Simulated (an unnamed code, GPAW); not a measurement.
# Cutoff, mesh and smearing for a 10-layer slab of Ca(110)

How do cutoff, mesh, smearing and the dipole layer change the work function of a 10-layer slab of Ca(110)?

Calculated with GPAW 26.7.0 and the unnamed code; unnamed-code plane waves; slab in vacuum with a dipole correction, relaxation, in the first sound run; inputs show where later runs differ.

Report form: the programs' logs are mostly left out.

## 1. The starting structure

The cell holds 10 atoms: 10 Ca. Cell: a = 5.580 Å, b = 3.946 Å, c = 33.755 Å, α = 90.0°, β = 90.0°, γ = 90.0°. Vacuum lies along c.

## 2. Relaxing the atoms

The atoms are relaxed first, since the surface dipole, and with it the work function, follows the positions of the outer layers. The lowest 5 atoms are held at bulk positions and keep their forces.

The input, input.yaml:

```yaml
crystal:
  lattice:
    - [5.58, 0.0, 0.0]
    - [0.0, 3.945655839, 0.0]
    - [0.0, 0.0, 33.7554512756]
  atoms:
    - { symbol: Ca, position: [0.5, 0.5, 0.2369987572] }
    - { symbol: Ca, position: [0.0, 0.0, 0.2954434778] }
    - { symbol: Ca, position: [0.5, 0.5, 0.3538881984] }
    - { symbol: Ca, position: [0.0, 0.0, 0.4123329191] }
    - { symbol: Ca, position: [0.5, 0.5, 0.4707776397] }
    - { symbol: Ca, position: [0.0, 0.0, 0.5292223603] }
    - { symbol: Ca, position: [0.5, 0.5, 0.5876670809] }
    - { symbol: Ca, position: [0.0, 0.0, 0.6461118016] }
    - { symbol: Ca, position: [0.5, 0.5, 0.7045565222] }
    - { symbol: Ca, position: [0.0, 0.0, 0.7630012428] }
kpoints:
  mp_grid: { grid: [6, 8, 1] }
hamiltonian:
  xc: pbe
scf:
  occupations: { method: fermi_dirac, width: 0.1 }
efield:
  axis: 3
  dipole_correction: true
  ramp_width: 0.05
relax:
  f_tol: 0.02
  max_steps: 60
  constraints: [{ sites: [0, 1, 2, 3, 4] }]
output:
  write_potential: true
  write_density: true
  volumetric_format: npy
```

Started as:

```console
dft run input.yaml --threads 4 --pin off --max-ram 8192MiB --backend cpu --events-out ev --progress --plain --runs-dir out
```

It took 81 s on 4 threads of Arm Neoverse V1, shared host; peak memory 1.7 GiB; 5.3 min of CPU time.

The steps of the relaxation:

| step | energy less that of the first step (eV) | largest force component (eV/Å) |
| --- | --- | --- |
| 1 | 0.0000 | 0.1230 |
| 2 | -0.0086 | 0.0775 |
| 3 | -0.0130 | 0.0151 |

Forces are held to the 4 operations that the run works with; a distortion that breaks them can't arise in this run.

The atoms that moved most (Å):

| atom | dx | dy | dz | length |
| --- | --- | --- | --- | --- |
| Ca10 | 0.000 | 0.000 | -0.249 | 0.249 |
| Ca9 | 0.000 | 0.000 | -0.152 | 0.152 |
| Ca8 | 0.000 | 0.000 | -0.083 | 0.083 |
| Ca7 | 0.000 | 0.000 | -0.076 | 0.076 |
| Ca6 | 0.000 | 0.000 | -0.044 | 0.044 |

The relaxed structure:

```cif
data_structure
_symmetry_space_group_name_H-M 'P 1'
_symmetry_Int_Tables_number 1
_cell_length_a 5.5800
_cell_length_b 3.9457
_cell_length_c 33.7555
_cell_angle_alpha 90.000
_cell_angle_beta 90.000
_cell_angle_gamma 90.000
_cell_volume 743.19
loop_
_atom_site_label
_atom_site_type_symbol
_atom_site_fract_x
_atom_site_fract_y
_atom_site_fract_z
_atom_site_occupancy
Ca1 Ca 0.50000 0.50000 0.23700 1
Ca2 Ca 0.00000 0.00000 0.29544 1
Ca3 Ca 0.50000 0.50000 0.35389 1
Ca4 Ca 0.00000 0.00000 0.41233 1
Ca5 Ca 0.50000 0.50000 0.47078 1
Ca6 Ca 0.00000 0.00000 0.52791 1
Ca7 Ca 0.50000 0.50000 0.58542 1
Ca8 Ca 0.00000 0.00000 0.64364 1
Ca9 Ca 0.50000 0.50000 0.70005 1
Ca10 Ca 0.00000 0.00000 0.75562 1
```

Numbers from this step:

| Quantity | Value |
| --- | --- |
| free energy | -18167.3345 eV |
| smearing term TS | 0.4346 eV |
| symmetry operations | 4 |
| upper work function | 2.813 eV |
| lower work function | 2.808 eV |
| dipole along the normal | -5.27e-4 e·Å |
| dipole field | -1.28e-4 V/Å |
| vacuum level above | 4.494 eV |
| vacuum level below | 4.490 eV |

The electrostatic potential energy of an electron (with the applied field's), less the Fermi level, planar mean oscillates, so the rows of the table below give means over windows of 1.97 Å about each position, cut where the curve ends. Its maxima inside the range that stand out by 2 % of the span (Å: eV): 9.0: -0.996, 11.0: -0.859, 12.9: -0.878, 14.9: -0.872, 16.9: -1.04, 18.8: -1.03, 20.7: -0.933, 22.6: -1.12, 24.6: -1.43. Its minima: 8.0: -5.03, 10.0: -4.73, 12.0: -4.80, 13.9: -4.79, 15.9: -4.81, 17.9: -4.80, 19.7: -4.76, 21.8: -4.77, 23.6: -4.79, 25.5: -5.08.

Table of electrostatic potential energy of an electron (with the applied field's), less the Fermi level, planar mean by z; means over each step:

z (Å), electrostatic potential energy of an electron (with the applied field's), less the Fermi level, planar mean (eV) and a bar from the least value:
```
     0.98       2.81 ##############################
     2.96       2.81 ##############################
     4.93       2.70 #############################
     6.90       0.02 ################
     8.87      -2.95 ##
    10.84      -2.78 ##
    12.80      -2.81 ##
    14.78      -2.81 ##
    16.75      -2.96 ##
    18.71      -2.92 ##
    20.69      -2.83 ##
    22.66      -3.02 #
    24.62      -3.28 
    26.60      -0.04 ################
    28.57       2.71 #############################
    30.54       2.81 ##############################
    32.51       2.81 ##############################
```

The valence density, planar mean oscillates, so the rows of the table below give means over windows of 1.97 Å about each position, cut where the curve ends. Its maxima inside the range that stand out by 2 % of the span (Å: e/Å³): 8.0: 0.396, 10.0: 0.405, 12.0: 0.404, 13.9: 0.404, 15.9: 0.405, 17.9: 0.403, 19.7: 0.400, 21.7: 0.400, 23.6: 0.408, 25.5: 0.395. Its minima: 9.0: 0.0813, 11.0: 0.0802, 12.9: 0.0804, 14.9: 0.0804, 16.9: 0.0860, 18.8: 0.0858, 20.7: 0.0840, 22.6: 0.0894, 24.6: 0.0939.

Table of valence density, planar mean by z; means over each step:

z (Å), valence density, planar mean (e/Å³) and a bar:
```
     0.98      0.000 
     2.96      0.000 
     4.93      0.002 
     6.90      0.091 ###########
     8.87      0.228 ############################
    10.84      0.230 ############################
    12.80      0.230 ############################
    14.78      0.230 ############################
    16.75      0.239 #############################
    18.71      0.236 #############################
    20.69      0.232 ############################
    22.66      0.244 ##############################
    24.62      0.247 ##############################
    26.60      0.094 ###########
    28.57      0.002 
    30.54      0.000 
    32.51      0.000
```

The relaxation lowered the energy of the cell by 0.0130 eV.

## 3. The slab's potential

With the geometry fixed, the planar mean of the potential gives the vacuum level on each side.

This step: GPAW, PAW setups; slab in vacuum (GPAW 26.7.0).

The input, run.py:

```python
import json
import numpy as np
from ase import Atoms
from gpaw import GPAW, PW

slab = Atoms(
    ['Ca', 'Ca', 'Ca', 'Ca', 'Ca', 'Ca', 'Ca', 'Ca', 'Ca', 'Ca'],
    positions=[
        [2.79000, 1.97283, 8.00000],
        [0.00000, 0.00000, 9.97283],
        [2.79000, 1.97283, 11.94566],
        [0.00000, 0.00000, 13.91848],
        [2.79000, 1.97283, 15.89131],
        [-0.00000, 0.00000, 17.81967],
        [2.79000, 1.97283, 19.76109],
        [-0.00000, 0.00000, 21.72631],
        [2.79000, 1.97283, 23.63047],
        [-0.00000, 0.00000, 25.50620]],
    cell=[[5.58, 0.0, 0.0], [0.0, 3.94566, 0.0], [0.0, 0.0, 33.75545]],
    pbc=[True, True, False])

slab.calc = GPAW(mode=PW(400), xc='PBE', kpts={'size': (6, 8, 1), 'gamma': True},
                 occupations={'name': 'fermi-dirac', 'width': 0.1}, nbands='140%',
                 convergence={'density': 1e-05}, maxiter=200,
                 poissonsolver={'dipolelayer': 'xy'},
                 symmetry={'tolerance': 1e-3}, txt='slab.txt')
result = {}
energy = slab.get_potential_energy()
fermi = slab.calc.get_fermi_level()
v = slab.calc.get_electrostatic_potential().mean((0, 1)) - fermi
n = slab.calc.get_pseudo_density().mean((0, 1))
L = slab.cell[2, 2]
z = np.arange(len(v)) * L / len(v)
low, high = slab.positions[:, 2].min(), slab.positions[:, 2].max()
below, above = np.interp([low - 5.8, high + 5.8], z, v)
slopes = [np.interp(x, z, np.gradient(v, z)) for x in (low - 5.8, high + 5.8)]
eps = np.array([[slab.calc.get_eigenvalues(k, s) for k in range(len(slab.calc.get_ibz_k_points()))]
                for s in range(slab.calc.get_number_of_spins())]) - fermi
top, bottom = eps[eps < 0].max(), eps[eps > 0].min()
dipole = slab.get_dipole_moment()[2]
print(f'energy {energy:.4f} eV, Fermi level {fermi:.4f} eV, dipole {dipole:.5f} e A')
print(f'potential 5.8 A off the faces, from the Fermi level: lower {below:.4f} eV, upper {above:.4f} eV')
print(f'slope of the potential there: lower {slopes[0]:.5f}, upper {slopes[1]:.5f} eV/A')
print(f'nearest levels on the mesh: {top:.4f} and {bottom:.4f} eV')
print('magnetic moment', round(slab.get_magnetic_moment(), 3))
result.update(energy=energy, fermi=fermi, dipole=dipole, below=below, above=above, slopes=slopes, edges=[top, bottom],
              z=z.tolist(), v=v.tolist(), n=n.tolist(), positions=slab.positions.tolist(),
              forces=slab.get_forces(apply_constraint=False).tolist(), moments=slab.get_magnetic_moments().tolist())
json.dump(result, open('result.json', 'w'))
```

Started as:

```console
OMP_NUM_THREADS=1 OPENBLAS_NUM_THREADS=1 python run.py
```

This step gave:

* dipole along the normal: -6.85e-4 e·Å
* levels nearest the Fermi level on the mesh: -0.01472, 0.001658 eV from the Fermi level
* upper work function: 2.816 eV
* lower work function: 2.810 eV

The electrostatic potential energy of an electron (without an applied field's), less the Fermi level, planar mean oscillates, so the rows of the table below give means over windows of 1.95 Å about each position, cut where the curve ends. Its maxima inside the range that stand out by 2 % of the span (Å: eV): 9.0: -0.997, 10.9: -0.907, 13.0: -0.880, 14.9: -0.868, 16.9: -1.02, 18.8: -0.979, 20.8: -0.887, 22.8: -1.16, 24.6: -1.36. Its minima: 8.0: -6.48, 10.0: -6.13, 11.9: -6.23, 13.9: -6.24, 15.9: -6.23, 17.8: -6.27, 19.7: -6.23, 21.7: -6.27, 23.6: -6.25, 25.5: -6.51.

Electrostatic potential energy of an electron (without an applied field's), less the Fermi level, planar mean against z; means over each step:

| z (Å) | electrostatic potential energy of an electron (without an applied field's), less the Fermi level, planar mean (eV) |
| --- | --- |
| 0.97 | 2.81 |
| 2.92 | 2.81 |
| 4.87 | 2.71 |
| 6.82 | 0.229 |
| 8.77 | -3.31 |
| 10.72 | -3.13 |
| 12.67 | -3.17 |
| 14.62 | -3.16 |
| 16.57 | -3.31 |
| 18.52 | -3.26 |
| 20.47 | -3.19 |
| 22.42 | -3.38 |
| 24.38 | -3.63 |
| 26.32 | -1.33 |
| 28.27 | 2.64 |
| 30.22 | 2.81 |
| 32.17 | 2.82 |

The pseudo valence density, planar mean oscillates, so the rows of the table below give means over windows of 1.9 Å about each position, cut where the curve ends. Its maxima inside the range that stand out by 2 % of the span (Å: e/Å³): 8.0: 0.439, 9.9: 0.443, 12.0: 0.436, 13.9: 0.448, 15.8: 0.439, 17.7: 0.431, 19.8: 0.439, 21.7: 0.449, 23.6: 0.452, 25.5: 0.439. Its minima: 9.1: 0.0847, 11.0: 0.0799, 12.9: 0.0819, 15.0: 0.0827, 16.9: 0.0856, 18.8: 0.0838, 20.7: 0.0835, 22.6: 0.0938, 24.5: 0.0983.

Table of pseudo valence density, planar mean by z; means over each step:

| z (Å) | pseudo valence density, planar mean (e/Å³) |
| --- | --- |
| 2.85 | 4.3e-5 |
| 4.75 | 0.00131 |
| 6.65 | 0.0452 |
| 8.55 | 0.226 |
| 10.45 | 0.232 |
| 12.35 | 0.233 |
| 14.25 | 0.234 |
| 16.15 | 0.237 |
| 18.05 | 0.237 |
| 19.95 | 0.236 |
| 21.85 | 0.238 |
| 23.75 | 0.241 |
| 25.65 | 0.222 |
| 27.55 | 0.00877 |
| 29.45 | 3.9e-4 |
| 31.35 | 1.2e-5 |

Force by atom:

| atom | x (eV/Å) | y (eV/Å) | z (eV/Å) | size |
| --- | --- | --- | --- | --- |
| Ca1 | 0.000 | 0.000 | 0.117 | 0.117 |
| Ca2 | 0.000 | 0.000 | 0.010 | 0.010 |
| Ca3 | 0.000 | 0.000 | -0.071 | 0.071 |
| Ca4 | 0.000 | 0.000 | -0.019 | 0.019 |
| Ca5 | 0.000 | 0.000 | -0.055 | 0.055 |
| Ca6 | 0.000 | 0.000 | 0.006 | 0.006 |
| Ca7 | 0.000 | 0.000 | 0.006 | 0.006 |
| Ca8 | 0.000 | 0.000 | -0.017 | 0.017 |
| Ca9 | 0.000 | 0.000 | 0.002 | 0.002 |
| Ca10 | 0.000 | 0.000 | 0.021 | 0.021 |

The potential is flat to 7.3e-4 eV/Å where it is read, so the vacuum is wide enough. The geometry is the other program's minimum; here the largest force on a free atom is 0.021 eV/Å.

## 4. Cutoff 200

The cutoff limits how sharply the smooth valence waves can vary, which tells mostly near the atoms.

run.py, as its differences from that of step 3:

```diff
@@ -21,3 +21,3 @@
 
-slab.calc = GPAW(mode=PW(400), xc='PBE', kpts={'size': (6, 8, 1), 'gamma': True},
+slab.calc = GPAW(mode=PW(200), xc='PBE', kpts={'size': (6, 8, 1), 'gamma': True},
                  occupations={'name': 'fermi-dirac', 'width': 0.1}, nbands='140%',
```

The run finished. A setting was moved off its sound value on purpose, so it serves as a test and not as the result.

The fault put into the input: a cutoff under that of the base run: the energy of the cell lies 6.2 eV from the base value (ecut = 200).

The two runs compared:

| quantity | this run | sound run | difference |
| --- | --- | --- | --- |
| upper work function (eV) | 2.8387 | 2.8157 | 0.0230 |
| lower work function (eV) | 2.8354 | 2.8102 | 0.0251 |

## 5. Cutoff 300

run.py, as its differences from that of step 4:

```diff
@@ -21,3 +21,3 @@
 
-slab.calc = GPAW(mode=PW(200), xc='PBE', kpts={'size': (6, 8, 1), 'gamma': True},
+slab.calc = GPAW(mode=PW(300), xc='PBE', kpts={'size': (6, 8, 1), 'gamma': True},
                  occupations={'name': 'fermi-dirac', 'width': 0.1}, nbands='140%',
```

The run finished. A setting was moved off its sound value on purpose, so it serves as a test and not as the result.

The fault put into the input: a cutoff under that of the base run: the energy of the cell lies 1.8 eV from the base value (ecut = 300).

The two runs compared:

| quantity | this run | sound run | difference |
| --- | --- | --- | --- |
| upper work function (eV) | 2.8186 | 2.8157 | 0.00283 |
| lower work function (eV) | 2.8120 | 2.8102 | 0.00174 |

## 6. Cutoff 700: ecut = 700

run.py, as its differences from that of step 5:

```diff
@@ -21,3 +21,3 @@
 
-slab.calc = GPAW(mode=PW(300), xc='PBE', kpts={'size': (6, 8, 1), 'gamma': True},
+slab.calc = GPAW(mode=PW(700), xc='PBE', kpts={'size': (6, 8, 1), 'gamma': True},
                  occupations={'name': 'fermi-dirac', 'width': 0.1}, nbands='140%',
```

Numbers from this step:

* dipole along the normal: -6.41e-4 e·Å
* levels nearest the Fermi level on the mesh: -0.01489, 0.001486 eV from the Fermi level
* lower work function: 2.811 eV

The electrostatic potential energy of an electron (without an applied field's), less the Fermi level, planar mean oscillates, so the rows of the table below give means over windows of 1.93 Å about each position, cut where the curve ends. Its maxima inside the range that stand out by 2 % of the span (Å: eV): 9.0: -0.985, 10.9: -0.853, 12.9: -0.869, 14.9: -0.872, 16.9: -1.02, 18.8: -0.980, 20.7: -0.878, 22.7: -1.08, 24.5: -1.36. Its minima: 8.0: -6.42, 10.0: -6.07, 12.0: -6.23, 14.0: -6.14, 15.9: -6.25, 17.8: -6.20, 19.7: -6.15, 21.7: -6.25, 23.6: -6.25, 25.5: -6.53.

Electrostatic potential energy of an electron (without an applied field's), less the Fermi level, planar mean against z; means over each step:

| z (Å) | electrostatic potential energy of an electron (without an applied field's), less the Fermi level, planar mean (eV) |
| --- | --- |
| 0.96 | 2.81 |
| 2.90 | 2.81 |
| 4.83 | 2.72 |
| 6.76 | 0.507 |
| 8.69 | -3.31 |
| 10.62 | -3.12 |
| 12.55 | -3.17 |
| 14.48 | -3.17 |
| 16.41 | -3.29 |
| 18.34 | -3.27 |
| 20.27 | -3.21 |
| 22.20 | -3.34 |
| 24.13 | -3.49 |
| 26.06 | -2.31 |
| 27.99 | 2.53 |
| 29.92 | 2.81 |
| 31.85 | 2.82 |

The pseudo valence density, planar mean oscillates, so the rows of the table below give means over windows of 1.93 Å about each position, cut where the curve ends. Its maxima inside the range that stand out by 2 % of the span (Å: e/Å³): 8.0: 0.437, 10.0: 0.449, 11.9: 0.443, 14.0: 0.440, 15.9: 0.448, 17.8: 0.448, 19.8: 0.448, 21.7: 0.447, 23.6: 0.452, 25.6: 0.435. Its minima: 9.0: 0.0810, 10.9: 0.0803, 12.9: 0.0825, 14.9: 0.0811, 16.9: 0.0856, 18.8: 0.0838, 20.7: 0.0813, 22.7: 0.0883, 24.6: 0.0925.

The pseudo valence density, planar mean by z; means over each step:

| z (Å) | pseudo valence density, planar mean (e/Å³) |
| --- | --- |
| 0.96 | 1.2e-6 |
| 2.90 | 4.7e-5 |
| 4.83 | 0.00150 |
| 6.76 | 0.0610 |
| 8.69 | 0.225 |
| 10.62 | 0.229 |
| 12.55 | 0.230 |
| 14.48 | 0.230 |
| 16.41 | 0.235 |
| 18.34 | 0.234 |
| 20.27 | 0.232 |
| 22.20 | 0.237 |
| 24.13 | 0.242 |
| 26.06 | 0.191 |
| 27.99 | 0.00448 |
| 29.92 | 1.7e-4 |
| 31.85 | 4.5e-6 |

Force by atom:

| atom | x (eV/Å) | y (eV/Å) | z (eV/Å) | size |
| --- | --- | --- | --- | --- |
| Ca1 | 0.000 | 0.000 | 0.116 | 0.116 |
| Ca2 | 0.000 | 0.000 | 0.011 | 0.011 |
| Ca3 | 0.000 | 0.000 | -0.072 | 0.072 |
| Ca4 | 0.000 | 0.000 | -0.019 | 0.019 |
| Ca5 | 0.000 | 0.000 | -0.055 | 0.055 |
| Ca6 | 0.000 | 0.000 | 0.006 | 0.006 |
| Ca7 | 0.000 | 0.000 | 0.005 | 0.005 |
| Ca8 | 0.000 | 0.000 | -0.017 | 0.017 |
| Ca9 | 0.000 | 0.000 | 0.002 | 0.002 |
| Ca10 | 0.000 | 0.000 | 0.021 | 0.021 |

The upper face's work function is 2.816 eV, against 2.816 eV in the first plane-wave PBE run at this geometry.

## 7. K mesh 2×3

The mesh in the plane samples the bands: a metal's Fermi level needs it dense, and band edges must lie on it.

run.py, as its differences from that of step 6:

```diff
@@ -21,3 +21,3 @@
 
-slab.calc = GPAW(mode=PW(700), xc='PBE', kpts={'size': (6, 8, 1), 'gamma': True},
+slab.calc = GPAW(mode=PW(400), xc='PBE', kpts={'size': (2, 3, 1), 'gamma': True},
                  occupations={'name': 'fermi-dirac', 'width': 0.1}, nbands='140%',
```

The run finished with changed settings (kpts = [2, 3]); it serves as a test.

The two runs compared:

| quantity | this run | sound run | difference |
| --- | --- | --- | --- |
| upper work function (eV) | 2.8454 | 2.8157 | 0.0297 |
| lower work function (eV) | 2.8359 | 2.8102 | 0.0256 |

## 8. K mesh 4×5

run.py, as its differences from that of step 7:

```diff
@@ -21,3 +21,3 @@
 
-slab.calc = GPAW(mode=PW(400), xc='PBE', kpts={'size': (2, 3, 1), 'gamma': True},
+slab.calc = GPAW(mode=PW(400), xc='PBE', kpts={'size': (4, 5, 1), 'gamma': True},
                  occupations={'name': 'fermi-dirac', 'width': 0.1}, nbands='140%',
```

The run finished with changed settings (kpts = [4, 5]); it serves as a test.

The two runs compared:

| quantity | this run | sound run | difference |
| --- | --- | --- | --- |
| upper work function (eV) | 2.8209 | 2.8157 | 0.00518 |
| lower work function (eV) | 2.8155 | 2.8102 | 0.00532 |

## 9. K mesh 9×12: kpts = [9, 12]

run.py, as its differences from that of step 8:

```diff
@@ -21,3 +21,3 @@
 
-slab.calc = GPAW(mode=PW(400), xc='PBE', kpts={'size': (4, 5, 1), 'gamma': True},
+slab.calc = GPAW(mode=PW(400), xc='PBE', kpts={'size': (9, 12, 1), 'gamma': True},
                  occupations={'name': 'fermi-dirac', 'width': 0.1}, nbands='140%',
```

This step gave:

| Quantity | Value |
| --- | --- |
| dipole along the normal | -6.60e-4 e·Å |
| levels nearest the Fermi level on the mesh | -0.004050, 0.005532 eV from the Fermi level |
| upper work function | 2.814 eV |
| lower work function | 2.809 eV |

The electrostatic potential energy of an electron (without an applied field's), less the Fermi level, planar mean oscillates, so the rows of the table below give means over windows of 1.95 Å about each position, cut where the curve ends. Its maxima inside the range that stand out by 2 % of the span (Å: eV): 9.0: -0.996, 10.9: -0.911, 13.0: -0.880, 14.9: -0.865, 16.9: -1.02, 18.8: -0.976, 20.8: -0.886, 22.8: -1.17, 24.6: -1.36. Its minima: 8.0: -6.48, 10.0: -6.14, 11.9: -6.24, 13.9: -6.24, 15.9: -6.23, 17.8: -6.27, 19.7: -6.22, 21.7: -6.27, 23.6: -6.25, 25.5: -6.51.

Electrostatic potential energy of an electron (without an applied field's), less the Fermi level, planar mean against z; means over each step:

| z (Å) | electrostatic potential energy of an electron (without an applied field's), less the Fermi level, planar mean (eV) |
| --- | --- |
| 0.97 | 2.81 |
| 2.92 | 2.81 |
| 4.87 | 2.71 |
| 6.82 | 0.229 |
| 8.77 | -3.31 |
| 10.72 | -3.13 |
| 12.67 | -3.17 |
| 14.62 | -3.16 |
| 16.57 | -3.31 |
| 18.52 | -3.26 |
| 20.47 | -3.19 |
| 22.42 | -3.39 |
| 24.38 | -3.63 |
| 26.32 | -1.33 |
| 28.27 | 2.64 |
| 30.22 | 2.81 |
| 32.17 | 2.81 |

The upper face's work function is 2.814 eV, against 2.816 eV in the first plane-wave PBE run at this geometry.

(Continued in part 2 of 2.)

[Logs are printed without paths, hosts, clocks, repeated set-up lines and the standing remarks that a program may print on its own settings, such as how far it seeks lower states.]

[Hosts, paths, dates, database ids (printed as entryN), source tags and the programs' standing remarks are cut or masked in the printed files.]
